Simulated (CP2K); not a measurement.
**Inner-shell spectrum of ketene**

Where do the core excitations of ketene lie (O K and C K edges), and which settings decide that?

Calculated with CP2K 2026.2; linear-response TDDFT with core-valence separation, all-electron GAPW.

## Step 1: The structure

Bond lengths: C1–C2 1.295 Å, C2–O3 1.174 Å, C1–H4 1.081 Å, C1–H5 1.082 Å. Angles: C1–C2–O3 180.0°, C2–C1–H4 120.2°, C2–C1–H5 120.2°, H4–C1–H5 119.6°.

## Step 2: Relaxing the start structure

The start structure is a rough guess, built from the bonding pattern.

File run.inp:

```
&GLOBAL
  PROJECT mol
  RUN_TYPE GEO_OPT
  PRINT_LEVEL LOW
  PREFERRED_DIAG_LIBRARY SCALAPACK
&END GLOBAL
&MOTION
  &GEO_OPT
    OPTIMIZER BFGS
    MAX_ITER 60
    MAX_FORCE 6.0E-4
    MAX_DR 6.0E-3
    RMS_DR 3.0E-3
  &END GEO_OPT
&END MOTION
&FORCE_EVAL
  &DFT
    BASIS_SET_FILE_NAME BASIS_MOLOPT_UZH
    POTENTIAL_FILE_NAME POTENTIAL_UZH
    CHARGE 0
    &MGRID
      CUTOFF 320
      REL_CUTOFF 40
    &END MGRID
    &SCF
      EPS_SCF 1.0E-6
      MAX_SCF 60
    &END SCF
    &XC
      &XC_FUNCTIONAL PBE
      &END XC_FUNCTIONAL
    &END XC
  &END DFT
  &SUBSYS
    &CELL
      ABC 11 11 11
      PERIODIC XYZ
    &END CELL
    &TOPOLOGY
      &CENTER_COORDINATES
      &END CENTER_COORDINATES
    &END TOPOLOGY
    &COORD
      C    -0.532300    0.016900   -0.055600
      C     0.755500   -0.024000    0.079000
      O     1.923000   -0.061000    0.201000
      H    -1.042500    0.968200   -0.121600
      H    -1.103700   -0.900200   -0.102700
    &END COORD
    &KIND C
      BASIS_SET TZV2P-MOLOPT-PBE-GTH-q4
      POTENTIAL GTH-PBE-q4
    &END KIND
    &KIND O
      BASIS_SET TZV2P-MOLOPT-PBE-GTH-q6
      POTENTIAL GTH-PBE-q6
    &END KIND
    &KIND H
      BASIS_SET TZV2P-MOLOPT-PBE-GTH-q1
      POTENTIAL GTH-PBE-q1
    &END KIND
  &END SUBSYS
&END FORCE_EVAL
```

Run with:

```
> OMP_NUM_THREADS=2 cp2k.psmp -i run.inp -o run.out
```

Numbers of over 12 decimals in the logs are rounded to 6 here.

What it wrote:

```text
 [... set-up and first SCF ...]
    15 DIIS/Diag.  0.81E-06    0.8     0.00000081       -28.5472290352 -1.00E-11
  *** SCF run converged in    15 steps ***
  Electronic density on regular grids:        -16.0000000035       -0.0000000035
  Core density on regular grids:               15.9999999991       -0.0000000009
  Total charge density on r-space grids:       -0.0000000044
  Total charge density g-space grids:          -0.0000000044
  Overlap energy of the core charge distribution:               4.03435e-06
[...]
Total charge density on r-space grids:        0.0000000894
  Total charge density g-space grids:           0.0000000894
  Overlap energy of the core charge distribution:               3.10053e-06
  Self energy of the core charge distribution:                -71.017707
  Core Hamiltonian energy:                                     21.012468
  Hartree energy:                                              29.053536
  Exchange-correlation energy:                                 -7.596372
  Total energy:                                               -28.548072
 ENERGY| Total FORCE_EVAL ( QS ) energy [hartree]            -28.548072
```

Run time: 83 s. Hardware: 2 threads of Arm Neoverse V1, shared host; peak memory 0.73 GiB.

The optimisation converged. Bond lengths (Å): C1–C2 1.316, C2–O3 1.177, C–H 1.087.

## Step 3: O K edge, PBEh(45%), aug-cc-pVTZ

One atom of each bonding pattern is excited: O3 (bonded to C).

File run.inp:

```
&GLOBAL
  PROJECT mol
  RUN_TYPE ENERGY
  PRINT_LEVEL LOW
  PREFERRED_DIAG_LIBRARY SCALAPACK
&END GLOBAL
&FORCE_EVAL
  &DFT
    BASIS_SET_FILE_NAME EMSL_BASIS_SETS
    POTENTIAL_FILE_NAME POTENTIAL
    AUTO_BASIS RI_XAS MEDIUM
    CHARGE 0
    &MGRID
      CUTOFF 300
      REL_CUTOFF 50
      NGRIDS 5
    &END MGRID
    &QS
      METHOD GAPW
    &END QS
    &POISSON
      PERIODIC NONE
      PSOLVER WAVELET
    &END POISSON
    &SCF
      SCF_GUESS ATOMIC
      EPS_SCF 1.0E-07
      MAX_SCF 60
    &END SCF
    &XC
      &XC_FUNCTIONAL
        &HYB_GGA_XC_PBEH
          _BETA 0.45
        &END HYB_GGA_XC_PBEH
      &END XC_FUNCTIONAL
      &HF
        FRACTION 0.45
        &MEMORY
          MAX_MEMORY 3000
        &END MEMORY
      &END HF
    &END XC
    &XAS_TDP
      &DONOR_STATES
        DEFINE_EXCITED BY_INDEX
        ATOM_LIST 3
        STATE_TYPES 1s
        N_SEARCH 3
        LOCALIZE
      &END DONOR_STATES
      TAMM_DANCOFF T
      N_EXCITED 30
      GRID O 150 200
      &KERNEL
        RI_REGION 3
        &XC_FUNCTIONAL
          &HYB_GGA_XC_PBEH
            _BETA 0.45
          &END HYB_GGA_XC_PBEH
        &END XC_FUNCTIONAL
        &EXACT_EXCHANGE
          FRACTION 0.45
        &END EXACT_EXCHANGE
      &END KERNEL
    &END XAS_TDP
    &LOCALIZE
    &END LOCALIZE
  &END DFT
  &SUBSYS
    &CELL
      ABC 12 12 12
      PERIODIC NONE
    &END CELL
    &TOPOLOGY
      &CENTER_COORDINATES
      &END CENTER_COORDINATES
    &END TOPOLOGY
    &COORD
      C    -0.542837    0.017632   -0.059572
      C     0.764556   -0.023684    0.085684
      O     1.934104   -0.061362    0.213738
      H    -1.048217    0.977023   -0.129503
      H    -1.107607   -0.909609   -0.110348
    &END COORD
    &KIND C
      BASIS_SET aug-cc-pVTZ
      POTENTIAL ALL
    &END KIND
    &KIND O
      BASIS_SET aug-cc-pVTZ
      POTENTIAL ALL
    &END KIND
    &KIND H
      BASIS_SET aug-cc-pVTZ
      POTENTIAL ALL
    &END KIND
  &END SUBSYS
&END FORCE_EVAL
```

What it wrote:

```text
[banner, memory and clock lines left out]
 [... set-up lines ...]
 [... banner ...]
 TOTAL NUMBERS AND MAXIMUM NUMBERS
  Total number of            - Atomic kinds:                                   3
                             - Atoms:                                          5
                             - Shell sets:                                    57
                             - Shells:                                        60
                             - Primitive Cartesian functions:                 88
                             - Cartesian basis functions:                    215
                             - Spherical basis functions:                    184
  Maximum angular momentum of the orbital basis functions:                     3
 SCF PARAMETERS         Density guess:                                    ATOMIC
                        max_scf:                                              60
                        max_scf_history:                                       0
                        max_diis:                                              4
                        eps_scf:                                        1.00E-07
                        eps_scf_history:                                0.00E+00
                        eps_diis:                                       1.00E-01
                        eps_eigval:                                     1.00E-05
                        level_shift [a.u.]:                             0.000000
                        Mixing method:                           DIRECT_P_MIXING
                        No outer SCF
 Extrapolation method: initial_guess
 Number of electrons:                                                         22
 Number of occupied orbitals:                                                 11
 Number of molecular orbitals:                                                11
 Number of orbital functions:                                                184
 Number of independent orbital functions:                                    184
 SCF WAVEFUNCTION OPTIMIZATION
  Step     Update method      Time    Convergence         Total energy    Change
     1 P_Mix/Diag. 0.40E+00   13.3     0.30300153      -153.0150002628 -1.53E+02
     2 P_Mix/Diag. 0.40E+00    2.5     0.16808499      -152.7169725541  2.98E-01
     3 P_Mix/Diag. 0.40E+00    2.5     0.11122638      -152.5912827360  1.26E-01
     4 P_Mix/Diag. 0.40E+00    2.5     0.07308045      -152.5364027925  5.49E-02
     5 DIIS/Diag.  0.68E-02    2.5     0.05057152      -152.5111325161  2.53E-02
     6 DIIS/Diag.  0.80E-02    2.4     0.00597234      -152.4845424072  2.66E-02
     7 DIIS/Diag.  0.25E-01    2.4     0.00801890      -152.4839791894  5.63E-04
     8 DIIS/Diag.  0.24E-02    2.4     0.00120623      -152.4846072842 -6.28E-04
     9 DIIS/Diag.  0.48E-03    2.4     0.00025524      -152.4846142970 -7.01E-06
    10 DIIS/Diag.  0.69E-04    2.5     0.00002058      -152.4846146680 -3.71E-07
    11 DIIS/Diag.  0.35E-04    2.4     0.00000956      -152.4846146722 -4.16E-09
    12 DIIS/Diag.  0.32E-04    2.4     0.00000436      -152.4846146724 -2.56E-10
    13 DIIS/Diag.  0.11E-04    2.4     0.00000233      -152.4846146727 -2.41E-10
    14 DIIS/Diag.  0.85E-06    2.4     0.00000032      -152.4846146727 -3.63E-11
    15 DIIS/Diag.  0.83E-06    2.4     0.00000015      -152.4846146727 -9.09E-13
    16 DIIS/Diag.  0.14E-06    2.4     0.00000003      -152.4846146727 -1.42E-13
  *** SCF run converged in    16 steps ***
  Electronic density on regular grids:        -16.4386746062        5.5613253938
  Core density on regular grids:               22.0000000000       -0.0000000000
  Hard and soft densities (Lebedev):         -125.6612448409     -120.0999199515
  Total Rho_soft + Rho1_hard - Rho1_soft      -21.9999994956
  Total charge density (r-space):               0.0000005044
  Total Rho_soft + Rho0_soft (g-space):         0.0000004166
  Overlap energy of the core charge distribution:               1.28977e-05
  Self energy of the core charge distribution:               -133.956561
  Core Hamiltonian energy:                                    -20.341623
  Hartree energy:                                              45.419492
  Exchange-correlation energy:                                 -4.615670
  Hartree-Fock Exchange energy:                                -8.643242
  GAPW| Exc from hard and soft atomic rho1:                    -6.658527
  GAPW| local Eh = 1 center integrals:                        -23.688496
  Total energy:                                              -152.484615
  !===========================================================================!
  !                              XAS TDP                                      !
  !    Starting TDDFPT driven X-rays absorption spectroscopy calculations     !
  !===========================================================================!
  # Create and initialize the XAS_TDP environment
 LOCALIZE| The spread relative to a set of orbitals is computed
 LOCALIZE| Orbitals to be localized: Those with index between          1 and        3
 LOCALIZE| Spread defined by the Berry phase operator
 LOCALIZE| Optimal unitary transformation generated by Jacobi algorithm
  XAS_TDP| Reference calculation: Restricted Closed-Shell Kohn-Sham
  XAS_TDP| Tamm-Dancoff Approximation (TDA): On
  XAS_TDP| Transition Dipole Representation: VELOCITY
  XAS_TDP| EPS_PGF_XAS: 1.0E-05 (= EPS_PGF_ORB)
  XAS_TDP| EPS_FILTER: 1.0E-10
  XAS_TDP| Radial Grid(s) Info: Kind,  na,  nr
                                   O, 150, 200
  XAS_TDP| RI Region's Radius:  3.00 Ang
  XAS_TDP| XC Kernel Functional(s) used for the kernel:
 [... set-up lines ...]
  XAS_TDP| Exact Exchange Kernel: Yes
  EXACT_EXCHANGE| Scale: 0.450
  EXACT_EXCHANGE| Potential : Coulomb
  EXACT_EXCHANGE| EPS_SCREENING: 1.0E-08
  XAS_TDP| Overlap matrix occupation:  1.00
  # Localizing core orbitals for better identification
    Spread Functional     sum_in -w_i ln(|z_in|^2)    sum_in w_i(1-|z_in|^2)
                          sum_in w_i(1-|z_in|^2)/n
    Initial Spread (Berry) :                 0.2511364332        0.2508501856
                                             0.0836167285
    Localization by iterative Jacobi rotation
    Localization  for spin   1 converged in      1 iterations
    Spread Functional     sum_in -w_i ln(|z_in|^2)    sum_in w_i(1-|z_in|^2)
                          sum_in w_i(1-|z_in|^2)/n
    Total Spread (Berry) :                   0.2508108844        0.2505254611
                                             0.0835084870
  # Diagonalize localized MOs wrt the KS matrix in the subspace of each excited
    atom for better donor state identification.
  # Assign the relevant subset of the    3  lowest energy MOs to excited atoms
                    Associated    Associated        Distance to   MO spread (Ang^2)
  Spin  MO index    atom index     atom kind    MO center (Ang)   -w_i ln(|z_ij|^2)
     1         1             3             O          1.668E-04           1.499E-02
  # Integrating the xc kernel on the atomic grids ...
      Excited atom, natoms in RI_REGION:
                 3                    3
  # Computing the RI 3-center Coulomb integrals ...
  # Computing the RI 3-center Exchange integrals for batch    1(/   1) of 1 atoms of kind: O
  # Start of calculations for donor state of type 1s for atom   3 of kind O
    The following localized MO(s) have been associated with the donor state(s)
    based on the overlap with the components of a minimal STO basis:
                                             Spin   MO index     overlap(sum)
                                                1          1          1.00044
    The next best overlap for spin 1 is 0.00000 for MO with index    1
    Mulliken population analysis retricted to the associated MO(s) yields:
                                                  Spin  MO index     charge
                                                     1         1      1.001
    Calculations done:
    First singlet XAS excitation energy (eV):                527.851344
  !===========================================================================!
  !     End of TDDFPT driven X-rays absorption spectroscopy calculations      !
  !===========================================================================!
 ENERGY| Total FORCE_EVAL ( QS ) energy [hartree]           -152.484615
```

Run time: 57 s. Hardware: 2 threads; peak memory 1.9 GiB; 98 s of CPU time.

184 basis functions. The leading line of an atom is its first one with 35 % of the strongest within 2.5 eV of its lowest line over the strength cut. The first lines with a strength over 0.0015, states within 0.01 eV together:

| atom | energy (eV) | states | strength, one atom |
| --- | --- | --- | --- |
| O3 (bonded to C) | 527.85 | 1 | 0.0432 |
|  | 531.54 | 1 | 0.0272 |
|  | 532.42 | 1 | 0.0019 |
|  | 534.27 | 1 | 0.0019 |
|  | 534.76 | 1 | 0.0085 |
|  | 536.75 | 1 | 0.0029 |
|  | 537.33 | 2 | 0.0102 |

On this uncorrected scale the thresholds (GW2X ionisation energy less its shift, from the run below) lie at O3 534.6 eV; lines above them are discretised continuum.

Broadened with Gaussians of full width 0.5 eV, alike atoms added (oscillator strength per eV; rows of zeros left out):

| E (eV) | sum |
| --- | --- |
| 527.25 | 0.001 |
| 527.50 | 0.021 |
| 527.75 | 0.072 |
| 528.00 | 0.063 |
| 528.25 | 0.014 |
| 528.50 | 0.001 |
| 531.00 | 0.002 |
| 531.25 | 0.020 |
| 531.50 | 0.050 |
| 531.75 | 0.032 |
| 532.00 | 0.006 |
| 532.25 | 0.003 |
| 532.50 | 0.003 |
| 532.75 | 0.001 |
| 533.50 | 0.001 |
| 533.75 | 0.003 |
| 534.00 | 0.004 |
| 534.25 | 0.005 |
| 534.50 | 0.010 |
| 534.75 | 0.017 |
| 535.00 | 0.011 |
| 535.25 | 0.004 |
| 535.50 | 0.001 |
| 536.25 | 0.001 |
| 536.50 | 0.003 |
| 536.75 | 0.006 |
| 537.00 | 0.011 |
| 537.25 | 0.039 |
| 537.50 | 0.048 |
| 537.75 | 0.017 |
| 538.00 | 0.002 |
| 539.00 | 0.001 |
| 539.25 | 0.006 |
| 539.50 | 0.008 |
| 539.75 | 0.003 |
| 540.50 | 0.004 |
| 540.75 | 0.010 |
| 541.00 | 0.009 |
| 541.25 | 0.005 |
| 541.50 | 0.002 |

## Step 4: GW2X correction, O K edge

Changed: GW2X switched on. The orbitals of the earlier run with this functional and basis are copied in, so most of the SCF is skipped.

Changes to run.inp since step 3:

```diff
@@ -25,3 +25,3 @@
     &SCF
-      SCF_GUESS ATOMIC
+      SCF_GUESS RESTART
       EPS_SCF 1.0E-07
@@ -64,2 +64,4 @@
       &END KERNEL
+      &GW2X
+      &END GW2X
     &END XAS_TDP
```

What it wrote:

```text
 [... SCF ...]
 Total energy:                                              -152.484615
 [...]
  # Start of calculations for donor state of type 1s for atom   3 of kind O
    The following localized MO(s) have been associated with the donor state(s)
    based on the overlap with the components of a minimal STO basis:
                                             Spin   MO index     overlap(sum)
                                                1          1          1.00044
    The next best overlap for spin 1 is 0.00000 for MO with index    1
    Mulliken population analysis retricted to the associated MO(s) yields:
                                                  Spin  MO index     charge
                                                     1         1      1.001
    - GW2X correction for donor MO with spin  1 and MO index    1:
                             iteration                convergence (eV)
                                     1                       16.862543
                                     2                        6.329063
                                     3                        0.279115
                                     4                       -0.013640
                                     5                       -0.000197
      Final GW2X shift for this donor MO (eV):   3.053209
    Calculations done:
    First singlet XAS excitation energy (eV):                530.904551
    Ionization potentials for XPS (GW2X):                    537.628521
  !===========================================================================!
  !     End of TDDFPT driven X-rays absorption spectroscopy calculations      !
  !===========================================================================!
 ENERGY| Total FORCE_EVAL ( QS ) energy [hartree]           -151.774380
```

Wall time 22 s (2 threads); peak memory 2 GiB; 37 s of CPU time.

The closing ENERGY line (-151.774 Ha) differs from the SCF total energy (-152.485 Ha); it is printed after the GW2X step and isn't used here.

Against PBEh(45%) in aug-cc-pVTZ, the leading line moves by +3.05 eV, to 530.90 eV.

| atom | GW2X shift (eV) | core ionisation energy (eV) | leading line (eV) | term value (eV) |
| --- | --- | --- | --- | --- |
| O3 | 3.05 | 537.63 | 530.90 | 6.73 |

[end of part 1 of 2]

[Banner, clock and machine lines of the logs are left out without a mark of their own.]

[Logs are printed without paths, hosts, clocks, repeated set-up lines and the standing remarks that a program may print on its own settings, such as how far it seeks lower states.]

[Hosts, paths, dates, database ids (printed as entryN), source tags and the programs' standing remarks are cut or masked in the printed files.]
